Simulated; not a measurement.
# Cl on Rh(100): change of the work function

Aim: the work function of Rh(100) at several coverages of Cl (hollow site), and the dipole that each adsorbate carries.

Program: an electronic-structure code. Level of theory: plane-wave DFT, PBE-D3(BJ), built-in PAW. Results are calculated unless marked as measured.

### Step 1. The structure

The cell holds 4 atoms: 4 Rh. Cell: a = 2.687 Å, b = 2.687 Å, c = 23.700 Å, α = 90.0°, β = 90.0°, γ = 90.0°. Vacuum lies along c.

As a file:

```cif
data_structure
_symmetry_space_group_name_H-M 'P 1'
_symmetry_Int_Tables_number 1
_cell_length_a 2.6870
_cell_length_b 2.6870
_cell_length_c 23.7000
_cell_angle_alpha 90.000
_cell_angle_beta 90.000
_cell_angle_gamma 90.000
_cell_volume 171.11
loop_
_atom_site_label
_atom_site_type_symbol
_atom_site_fract_x
_atom_site_fract_y
_atom_site_fract_z
_atom_site_occupancy
Rh1 Rh 0.50000 0.50000 0.37975 1
Rh2 Rh 0.00000 0.00000 0.45992 1
Rh3 Rh 0.50000 0.50000 0.54008 1
Rh4 Rh 0.00000 0.00000 0.62025 1
```

### Step 2. The clean slab

The bare slab comes first, as the zero from which every change is counted. The two lowest layers are held at bulk places and the upper ones relax. The dipole correction removes the false field that a one-sided slab makes across the periodic vacuum, so each face gets a flat vacuum level of its own.

Input file input.yaml:

```yaml
crystal:
  lattice:
    - [2.6870057685, 0.0, 0.0]
    - [0.0, 2.6870057685, 0.0]
    - [0.0, 0.0, 23.7]
  atoms:
    - { symbol: Rh, position: [0.5, 0.5, 0.3797468354] }
    - { symbol: Rh, position: [0.0, 0.0, 0.4599156118] }
    - { symbol: Rh, position: [0.5, 0.5, 0.5400843882] }
    - { symbol: Rh, position: [0.0, 0.0, 0.6202531646] }
kpoints:
  mp_grid: { grid: [11, 11, 1] }
hamiltonian:
  xc: pbe
  dispersion: d3bj
scf:
  occupations: { method: fermi_dirac, width: 0.1 }
  convergence: { dr2_threshold: 1.0e-08 }
efield:
  axis: 3
  dipole_correction: true
  ramp_position: 0.97
  ramp_width: 0.06
relax:
  f_tol: 0.02
  max_steps: 60
  constraints: [{ sites: [0, 1] }]
output:
  write_potential: true
  write_density: true
  volumetric_format: npy
```

Run with:

```console
dft run input.yaml --threads 4 --pin off --max-ram 12288MiB --backend cpu --events-out ev --progress --plain --runs-dir out
```

Numbers of over 12 decimals in the logs are rounded to 6 here.

The log of the run:

```text
Engine: dft, aarch64-unknown-linux-gnu
Pseudopotentials: kind: paw
Pseudopotential: Rh, paw, valence charge 17, recommended cutoff 420 eV (normal), Rh.paw
Functional definition: PBE
  parameter kappa = 0.804
  parameter beta = 0.066725
  exchange = pbe_x(kappa = kappa, mu = beta*pi^2/3)
  correlation = pbe_c(beta = beta)
Crystal: 4 atoms, lattice volume = 171.114 Å³
Basis set: ecut = 420 eV, 3379 PW (Γ), exchange–correlation on 36×36×320 points (8 copies of the dense FFT grid, shifted against one another)
Bands: 41, of which v1, the nominal top of the filled ones, is band 34 counted from 1 (33 counted from 0)
Symmetry: 8 space group operations
k-points: 21 of 121
Non-local potential: Rh, projectors of the file, l = 0: 3, l = 1: 2, l = 2: 2, l = 3: 1
PAW form: soft (Blöchl's): semilocal exchange-correlation on the pseudo side does not see the compensation charge
PAW one-centre angular grid: Rh, 590 points (default); XC on 64 Gauss nodes
Initial density: superposition of atomic densities (neutral atoms: chi_scale 0, normalization atom), corrected by the library's trained network
Initial wavefunctions: pseudopotential atomic-orbital guess
Functional: x = pbe(κ = 0.804, μ = 0.219515), c = pbe(β = 0.066725)
SCF iter   1: F=—  HF=-25611.272316 eV  |F-HF|=—  |Δ(HF+E_count)|=         —  Δρ=5.36e-3  dr2=1.89e-1  ethr=1.77e-3  p=0.000 e·Å  D=3.74e-14 V/Å  ΔV_dip=-0.00 eV  dr2_dipole=5.35e-7  V_vac-E_F(+/−)=4.75/4.75 eV  ⟨swp⟩=8.4  Hψ=4094  notcnv=0
efield: sawtooth ramp at fractional position 0.9700 (set: `efield.ramp_position`, or a place that a band, a saddle search or an elastic batch's reference lends), width 0.0600; the density the first Hamiltonian is built on has a dipole p = 0.000 e·Å; the dipole correction subtracts the counter field D = 3.74e-14 V/Å, which shifts the + side's vacuum level by -0.00 eV against the − side's; the planar-averaged density in the ramp window peaks in size at 4.1e-6 e/Å³
preconditioner: auto → LDOS  [metal: Δε(μ)=0.017 eV  Ē_g=5.319 eV  σ=0.100 eV  W_gap=0.04  n_scr=20 (ndim 8)  ℏωp=17.0 eV  f_vac=0.612  D(μ)=7.33/eV (n_scr^D=64)  β→1.0]
SCF iter   2: F=—  HF=-25611.267937 eV  |F-HF|=—  |Δ(HF+E_count)|=   4.38e-3  Δρ=4.02e-3  dr2=2.59e-2  ethr=2.77e-4  p=-0.000 e·Å  D=-7.10e-6 V/Å  ΔV_dip=0.00 eV  dr2_dipole=1.09e-5  V_vac-E_F(+/−)=5.08/5.08 eV  ⟨swp⟩=2.5  Hψ=1346  notcnv=0  defer=3
SCF iter   3: F=—  HF=-25611.265195 eV  |F-HF|=—  |Δ(HF+E_count)|=   2.74e-3  Δρ=1.22e-3  dr2=6.46e-3  ethr=3.81e-5  p=0.000 e·Å  D=5.46e-5 V/Å  ΔV_dip=-0.00 eV  dr2_dipole=4.89e-6  V_vac-E_F(+/−)=5.02/5.02 eV  ⟨swp⟩=2.2  Hψ=1457  notcnv=0  defer=3
SCF iter   4: F=—  HF=-25611.264717 eV  |F-HF|=—  |Δ(HF+E_count)|=   4.78e-4  Δρ=6.30e-4  dr2=8.42e-4  ethr=9.50e-6  p=0.000 e·Å  D=3.39e-5 V/Å  ΔV_dip=-0.00 eV  dr2_dipole=1.01e-7  V_vac-E_F(+/−)=5.04/5.04 eV  ⟨swp⟩=2.1  Hψ=1202  notcnv=0  defer=3
SCF iter   5: F=—  HF=-25611.264634 eV  |F-HF|=—  |Δ(HF+E_count)|=   8.32e-5  Δρ=1.44e-4  dr2=9.57e-5  ethr=1.24e-6  p=0.000 e·Å  D=8.08e-6 V/Å  ΔV_dip=-0.00 eV  dr2_dipole=2.71e-8  V_vac-E_F(+/−)=5.06/5.06 eV  ⟨swp⟩=1.9  Hψ=1072  notcnv=0  defer=3
SCF iter   6: F=—  HF=-25611.264459 eV  |F-HF|=—  |Δ(HF+E_count)|=   1.75e-4  Δρ=2.57e-5  dr2=1.74e-6  ethr=1.41e-7  p=0.000 e·Å  D=7.75e-6 V/Å  ΔV_dip=-0.00 eV  dr2_dipole=1.74e-9  V_vac-E_F(+/−)=5.07/5.07 eV  ⟨swp⟩=2.5  Hψ=1418  notcnv=0  defer=3
SCF iter   7: F=—  HF=-25611.264470 eV  |F-HF|=—  |Δ(HF+E_count)|=   1.16e-5  Δρ=1.18e-5  dr2=3.96e-7  ethr=2.56e-9  p=0.000 e·Å  D=1.26e-6 V/Å  ΔV_dip=-0.00 eV  dr2_dipole=3.22e-10  V_vac-E_F(+/−)=5.07/5.07 eV  ⟨swp⟩=2.7  Hψ=1640  notcnv=0  defer=3
SCF iter   8: F=—  HF=-25611.264470 eV  |F-HF|=—  |Δ(HF+E_count)|=   4.34e-8  Δρ=7.31e-6  dr2=1.16e-7  ethr=5.82e-10  p=-0.000 e·Å  D=-9.79e-9 V/Å  ΔV_dip=0.00 eV  dr2_dipole=2.85e-10  V_vac-E_F(+/−)=5.07/5.07 eV  ⟨swp⟩=2.2  Hψ=1262  notcnv=0  defer=3
SCF iter   9: F=-25611.264471 eV  HF=-25611.264471 eV  |F-HF|=8.78e-8  |Δ(HF+E_count)|=   2.78e-7  Δρ=2.17e-6  dr2=5.74e-9  ethr=1.47e-11  p=-0.000 e·Å  D=-7.25e-8 V/Å  ΔV_dip=0.00 eV  dr2_dipole=2.17e-11  V_vac-E_F(+/−)=5.07/5.07 eV  ⟨swp⟩=8.8  Hψ=6773  notcnv=0
SCF 1 converged in 9 iterations: F = -25611.264471 eV  dr2 = 5.74e-9
  greatest PAW one-centre occupation: 1.000 electrons in one spin orbital (limit 2), on the Rh atom at site 1 (counted from 0), in its partial waves of l = 0
relax step   1: F+E_penalty+E_count = -25611.26447082 eV  Δ(F+E_penalty+E_count) = +0.000e0 eV  max|allowed force component| = 3.789e-1 eV/Å  Δτ_max = 0.0000 Å  (9 SCF iters, accepted)
Initial density: handed on by an earlier stage of this run
Initial wavefunctions: those handed on with the density
iter 1 solved again at ethr=6.80e-4 eV; its pass at ethr=3.10e-3 eV (dr2=4.63e-1 eV) is discarded
SCF iter   1: F=—  HF=-25611.281354 eV  |F-HF|=—  |Δ(HF+E_count)|=         —  Δρ=6.65e-3  dr2=4.11e-1  ethr=6.80e-4  p=-0.000 e·Å  D=-1.68e-7 V/Å  ΔV_dip=0.00 eV  dr2_dipole=1.16e-1  V_vac-E_F(+/−)=5.05/5.05 eV  ⟨swp⟩=1.1  Hψ=2924  notcnv=0  defer=3
efield: sawtooth ramp at fractional position 0.9700 (set: `efield.ramp_position`, or a place that a band, a saddle search or an elastic batch's reference lends), width 0.0600; the density the first Hamiltonian is built on has a dipole p = -0.000 e·Å; the dipole correction subtracts the counter field D = -1.68e-7 V/Å, which shifts the + side's vacuum level by +0.00 eV against the − side's; the planar-averaged density in the ramp window peaks in size at 1.3e-6 e/Å³
preconditioner: auto → LDOS  [metal: Δε(μ)=0.011 eV  Ē_g=5.421 eV  σ=0.100 eV  W_gap=0.03  n_scr=20 (ndim 8)  ℏωp=17.0 eV  f_vac=0.616  D(μ)=7.42/eV (n_scr^D=64)  β→1.0]
SCF iter   2: F=—  HF=-25611.275967 eV  |F-HF|=—  |Δ(HF+E_count)|=   5.39e-3  Δρ=2.74e-3  dr2=2.74e-2  ethr=6.04e-4  p=-0.001 e·Å  D=-6.64e-4 V/Å  ΔV_dip=0.02 eV  dr2_dipole=7.43e-3  V_vac-E_F(+/−)=5.10/5.08 eV  ⟨swp⟩=1.9  Hψ=901  notcnv=0  defer=3
SCF iter   3: F=—  HF=-25611.273022 eV  |F-HF|=—  |Δ(HF+E_count)|=   2.95e-3  Δρ=1.30e-3  dr2=2.88e-3  ethr=4.04e-5  p=0.001 e·Å  D=1.08e-3 V/Å  ΔV_dip=-0.03 eV  dr2_dipole=1.28e-4  V_vac-E_F(+/−)=5.05/5.08 eV  ⟨swp⟩=2.1  Hψ=1442  notcnv=0  defer=3
SCF iter   4: F=—  HF=-25611.272573 eV  |F-HF|=—  |Δ(HF+E_count)|=   4.48e-4  Δρ=2.32e-4  dr2=1.69e-4  ethr=4.24e-6  p=0.000 e·Å  D=2.16e-4 V/Å  ΔV_dip=-0.01 eV  dr2_dipole=6.01e-7  V_vac-E_F(+/−)=5.07/5.08 eV  ⟨swp⟩=2.0  Hψ=1259  notcnv=0  defer=3
SCF iter   5: F=—  HF=-25611.272617 eV  |F-HF|=—  |Δ(HF+E_count)|=   4.38e-5  Δρ=1.22e-4  dr2=4.00e-5  ethr=2.49e-7  p=0.000 e·Å  D=5.25e-5 V/Å  ΔV_dip=-0.00 eV  dr2_dipole=3.27e-7  V_vac-E_F(+/−)=5.08/5.08 eV  ⟨swp⟩=2.2  Hψ=1303  notcnv=0  defer=3
SCF iter   6: F=—  HF=-25611.272449 eV  |F-HF|=—  |Δ(HF+E_count)|=   1.68e-4  Δρ=5.40e-5  dr2=1.11e-5  ethr=5.89e-8  p=-0.000 e·Å  D=-1.72e-5 V/Å  ΔV_dip=0.00 eV  dr2_dipole=5.34e-7  V_vac-E_F(+/−)=5.08/5.08 eV  ⟨swp⟩=2.1  Hψ=1180  notcnv=0  defer=3
SCF iter   7: F=—  HF=-25611.272453 eV  |F-HF|=—  |Δ(HF+E_count)|=   4.04e-6  Δρ=1.71e-5  dr2=7.68e-7  ethr=1.63e-8  p=-0.000 e·Å  D=-8.70e-5 V/Å  ΔV_dip=0.00 eV  dr2_dipole=2.95e-8  V_vac-E_F(+/−)=5.08/5.08 eV  ⟨swp⟩=1.5  Hψ=971  notcnv=0  defer=3
SCF iter   8: F=—  HF=-25611.272454 eV  |F-HF|=—  |Δ(HF+E_count)|=   4.24e-7  Δρ=4.34e-6  dr2=6.44e-8  ethr=1.13e-9  p=-0.000 e·Å  D=-1.10e-4 V/Å  ΔV_dip=0.00 eV  dr2_dipole=2.11e-9  V_vac-E_F(+/−)=5.08/5.08 eV  ⟨swp⟩=2.1  Hψ=1280  notcnv=0  defer=3
SCF iter   9: F=—  HF=-25611.272454 eV  |F-HF|=—  |Δ(HF+E_count)|=   5.04e-7  Δρ=1.55e-6  dr2=1.24e-8  ethr=1.47e-11  p=-0.000 e·Å  D=-1.14e-4 V/Å  ΔV_dip=0.00 eV  dr2_dipole=2.44e-10  V_vac-E_F(+/−)=5.08/5.08 eV  ⟨swp⟩=10.4  Hψ=6616  notcnv=0
SCF iter  10: F=-25611.272454 eV  HF=-25611.272454 eV  |F-HF|=2.08e-9  |Δ(HF+E_count)|=   7.18e-8  Δρ=5.58e-7  dr2=9.86e-10  ethr=1.47e-11  p=-0.000 e·Å  D=-1.15e-4 V/Å  ΔV_dip=0.00 eV  dr2_dipole=2.40e-11  V_vac-E_F(+/−)=5.08/5.08 eV  ⟨swp⟩=9.1  Hψ=5877  notcnv=0
SCF 2 converged in 10 iterations: F = -25611.272454 eV  dr2 = 9.86e-10
  greatest PAW one-centre occupation: 1.000 electrons in one spin orbital (limit 2), on the Rh atom at site 2 (counted from 0), in its partial waves of l = 0
relax step   2: F+E_penalty+E_count = -25611.27245441 eV  Δ(F+E_penalty+E_count) = -7.984e-3 eV  max|allowed force component| = 1.768e-1 eV/Å  Δτ_max = 0.0752 Å  (10 SCF iters, accepted)
SCF iter   1: F=—  HF=-25611.275980 eV  |F-HF|=—  |Δ(HF+E_count)|=         —  Δρ=2.55e-3  dr2=5.50e-2  ethr=1.03e-3  p=-0.000 e·Å  D=-1.15e-4 V/Å  ΔV_dip=0.00 eV  dr2_dipole=1.51e-2  V_vac-E_F(+/−)=5.09/5.08 eV  ⟨swp⟩=3.7  Hψ=1406  notcnv=0  defer=3
efield: sawtooth ramp at fractional position 0.9700 (set: `efield.ramp_position`, or a place that a band, a saddle search or an elastic batch's reference lends), width 0.0600; the density the first Hamiltonian is built on has a dipole p = -0.000 e·Å; the dipole correction subtracts the counter field D = -1.15e-4 V/Å, which shifts the + side's vacuum level by +0.00 eV against the − side's; the planar-averaged density in the ramp window peaks in size at 2.6e-6 e/Å³
preconditioner: auto → LDOS  [metal: Δε(μ)=0.010 eV  Ē_g=5.385 eV  σ=0.100 eV  W_gap=0.03  n_scr=20 (ndim 8)  ℏωp=17.0 eV  f_vac=0.614  D(μ)=7.37/eV (n_scr^D=64)  β→1.0]
SCF iter   2: F=—  HF=-25611.275300 eV  |F-HF|=—  |Δ(HF+E_count)|=   6.80e-4  Δρ=1.02e-3  dr2=4.43e-3  ethr=8.09e-5  p=0.000 e·Å  D=4.05e-4 V/Å  ΔV_dip=-0.01 eV  dr2_dipole=1.33e-3  V_vac-E_F(+/−)=5.07/5.08 eV  ⟨swp⟩=1.8  Hψ=1090  notcnv=0  defer=3
SCF iter   3: F=—  HF=-25611.274994 eV  |F-HF|=—  |Δ(HF+E_count)|=   3.05e-4  Δρ=6.43e-4  dr2=8.87e-4  ethr=6.51e-6  p=-0.001 e·Å  D=-5.46e-4 V/Å  ΔV_dip=0.01 eV  dr2_dipole=1.17e-4  V_vac-E_F(+/−)=5.09/5.08 eV  ⟨swp⟩=2.2  Hψ=1522  notcnv=0  defer=3
SCF iter   4: F=—  HF=-25611.274868 eV  |F-HF|=—  |Δ(HF+E_count)|=   1.27e-4  Δρ=1.81e-4  dr2=4.80e-5  ethr=1.30e-6  p=-0.000 e·Å  D=-2.00e-4 V/Å  ΔV_dip=0.00 eV  dr2_dipole=3.96e-6  V_vac-E_F(+/−)=5.08/5.08 eV  ⟨swp⟩=2.1  Hψ=1255  notcnv=0  defer=3
SCF iter   5: F=—  HF=-25611.274662 eV  |F-HF|=—  |Δ(HF+E_count)|=   2.05e-4  Δρ=5.28e-5  dr2=6.71e-6  ethr=7.05e-8  p=-0.000 e·Å  D=-9.31e-5 V/Å  ΔV_dip=0.00 eV  dr2_dipole=1.33e-9  V_vac-E_F(+/−)=5.08/5.08 eV  ⟨swp⟩=2.0  Hψ=1367  notcnv=0  defer=3
SCF iter   6: F=—  HF=-25611.274666 eV  |F-HF|=—  |Δ(HF+E_count)|=   3.49e-6  Δρ=2.13e-5  dr2=1.34e-6  ethr=9.87e-9  p=-0.000 e·Å  D=-7.94e-5 V/Å  ΔV_dip=0.00 eV  dr2_dipole=3.86e-8  V_vac-E_F(+/−)=5.08/5.08 eV  ⟨swp⟩=2.1  Hψ=1325  notcnv=0  defer=3
SCF iter   7: F=—  HF=-25611.274666 eV  |F-HF|=—  |Δ(HF+E_count)|=   4.70e-7  Δρ=5.57e-6  dr2=8.81e-8  ethr=1.97e-9  p=-0.000 e·Å  D=-5.73e-5 V/Å  ΔV_dip=0.00 eV  dr2_dipole=4.52e-11  V_vac-E_F(+/−)=5.08/5.08 eV  ⟨swp⟩=1.9  Hψ=1134  notcnv=0  defer=3
SCF iter   8: F=-25611.274667 eV  HF=-25611.274667 eV  |F-HF|=1.55e-7  |Δ(HF+E_count)|=   3.17e-7  Δρ=1.86e-6  dr2=9.20e-9  ethr=1.47e-11  p=-0.000 e·Å  D=-5.23e-5 V/Å  ΔV_dip=0.00 eV  dr2_dipole=6.66e-11  V_vac-E_F(+/−)=5.08/5.08 eV  ⟨swp⟩=10.8  Hψ=6735  notcnv=0
SCF 3 converged in 8 iterations: F = -25611.274667 eV  dr2 = 9.20e-9
relax step   3: F+E_penalty+E_count = -25611.27466678 eV  Δ(F+E_penalty+E_count) = -2.212e-3 eV  max|allowed force component| = 6.576e-3 eV/Å  Δτ_max = 0.0293 Å  (8 SCF iters, accepted)
NSCF: frozen V_eff on 21 k-points
the band table was solved once a step of the walk had ended and its energy, with any forces and stress, was formed, with the checks that follow a solve (4542 applications of the Hamiltonian). They found nothing against the state; the energy, forces and stress were not computed again (output.eigenvalues in the input reference)
WARN: The output density's exchange-correlation potential varies sharply where the density is thin. Do not read a vacuum level from v_tot or v_xc, or from such a field of the output density. On a cell that repeats whose density bears no net charge and no dipole along the vacuum's axis use v_es (v_loc + v_h of the components); under efield.dipole_correction with no amplitude use v_es + v_field, which holds any externa [...]
SCF converged after 8 iterations
Free energy (F): -25611.274667 eV
Harris-Foulkes:  -25611.274667 eV  (|F-HF|=1.55e-7)
Internal energy: -25611.033985 eV  (E = F + TS)
E sigma→0 (E₀):  -25611.154326 eV
Entropy (-TS):   -0.240681 eV (-60.170 meV/atom)
Fermi energy:    3.757921 eV
Dipole field:    D = -0.000064 V/Å  (p = -0.000061 e·Å, saw-weighted, corrected)
Work function:   Φ+ = 5.0781 eV   Φ− = 5.0766 eV
Levels:          The Fermi level and band energies are counted from a zero that moves with the ramp; work functions are not
--- Per-component energies (eV) ---
  E_band       = -1584.274247
  E_kinetic    = 2290.186646
  E_local      = -114489.928832  (includes V_loc(G=0)·N_el)
  E_nonlocal   = 1422.969186
  E_hartree    = 55694.468539
  E_xc         = -884.098446
  E_vxc        = -1109.377835  (∫ρ·V_xc dr)
  E_paw        = -14349.342502  (= ΣΔE_a)
  E_vpaw       = -1087.047533  (= ΣTr[D̂ρ^β])
  E_aug_tail   = 0.003406  (compensation charges beyond the density's cutoff)
  E_efield     = 0.000000  (sawtooth field / dipole correction)
  E_vefield    = -0.000042  (∫n·V_field dr)
  E_ewald      = 44706.526230
  E_disp       = -1.818213  (pairwise vdW)
  E_smearing   = -0.240681  (= −TS)
  E_closure    = -0.000000  (closes the sum)
  Σ components = -25611.274667   (vs F -25611.274667, Δ=0.00e0)
--- Forces (eV/Å), atoms counted from 1 ---
  atom   1  Rh     0.00000000     0.00000000     0.38654764
  atom   2  Rh     0.00000000     0.00000000    -0.38276404
  atom   3  Rh     0.00000000     0.00000000    -0.00657609
  atom   4  Rh     0.00000000     0.00000000     0.00282919
  max |Σ_I F_I| component: 3.67e-5 eV/Å
--- Band table (eV; the first three rows and the last of 21) ---
  k-point 0: bands = [... 30 lower, 2.6895, 2.9496, 3.5275, 3.6153, 3.6153, 4.2145, 4.4038, 4.5290, ... 3 higher]
  k-point 1: bands = [... 30 lower, 2.9385, 3.0837, 3.1182, 3.1251, 3.8878, 3.9155, 4.0192, 4.2861, ... 3 higher]
  k-point 2: bands = [... 30 lower, 2.6109, 2.8349, 2.8549, 2.8772, 3.7533, 3.7796, 4.1055, 4.2746, ... 3 higher]
  k-point 20: bands = [... 30 lower, 3.9938, 4.0399, 4.4617, 4.5977, 5.0381, 5.1337, 7.8593, 8.7981, ... 3 higher]
--- Relaxed structure (3 steps of the walk, 3 accepted, 0 SCFs on fresh bases) ---
  F+E_penalty+E_count = -25611.27466678 eV   max|allowed force component| = 6.576e-3 eV/Å
  atoms:
    - { symbol: Rh, position: [0.500000, 0.500000, 0.3797468354] }
    - { symbol: Rh, position: [0.0, 0.0, 0.4599156118] }
    - { symbol: Rh, position: [0.500000, 0.500000, 0.540387] }
    - { symbol: Rh, position: [0, 0.0, 0.618316] }
```

The job ended after 12 s (4 threads of Arm Neoverse V2, shared host; peak memory 0.47 GiB).

Relaxation path:

```csv
step,energy less that of the first step (eV),largest force component (eV/Å)
1,0.0000,0.3789
2,-0.0080,0.1768
3,-0.0102,0.0066
```

Forces are held to the 8 operations that the run works with; a distortion that breaks them can't arise in this run.

The atoms that moved most (Å):

```csv
atom,dx,dy,dz,length
Rh4,0.000,0.000,-0.046,0.046
Rh3,0.000,0.000,0.007,0.007
```

This step gave:

```yaml
energy_at_zero_smearing: -25611.1543 eV
work_function_upper_face: 5.078 eV
dipole_along_the_normal: -6.07e-5 e·Å
```

Running mean over 1.9 Å of the planar mean; the ramp of the sawtooth is left out. Table of electron's electrostatic potential energy less the Fermi level by z:

```csv
z (Å),electron's electrostatic potential energy less the Fermi level (eV)
3.0,5.08
3.5,5.08
4.0,5.08
4.5,5.08
5.0,5.07
5.5,5.06
6.0,5.03
6.5,4.89
7.0,4.39
7.5,2.21
8.0,-3.58
8.5,-9.80
9.0,-12.4
9.5,-12.9
10.0,-13.0
10.5,-13.1
11.0,-13.2
11.5,-13.2
12.0,-13.2
12.5,-13.2
13.0,-13.4
13.5,-13.7
14.0,-13.6
14.5,-12.9
15.0,-11.1
15.5,-5.74
16.0,0.796
16.5,4.02
17.0,4.80
17.5,5.00
18.0,5.06
18.5,5.07
19.0,5.08
19.5,5.08
20.0,5.08
20.5,5.08
```

The relaxation took 3 steps and lowered the energy by 0.010 eV; the largest force on the free atoms ends at 0.0066 eV/Å.

The work function of the upper face is 5.08 eV.

[end of part 1 of 5]

[Logs are printed without paths, hosts, clocks, repeated set-up lines and the standing remarks that a program may print on its own settings, such as how far it seeks lower states.]

[Hosts, paths, dates, database ids (printed as entryN), source tags and the programs' standing remarks are cut or masked in the printed files.]

[Maps of the electrostatic potential energy from the program leave out the sawtooth potential of an applied field or a dipole correction, so their vacuum need not be flat; planar profiles and work functions include it.]
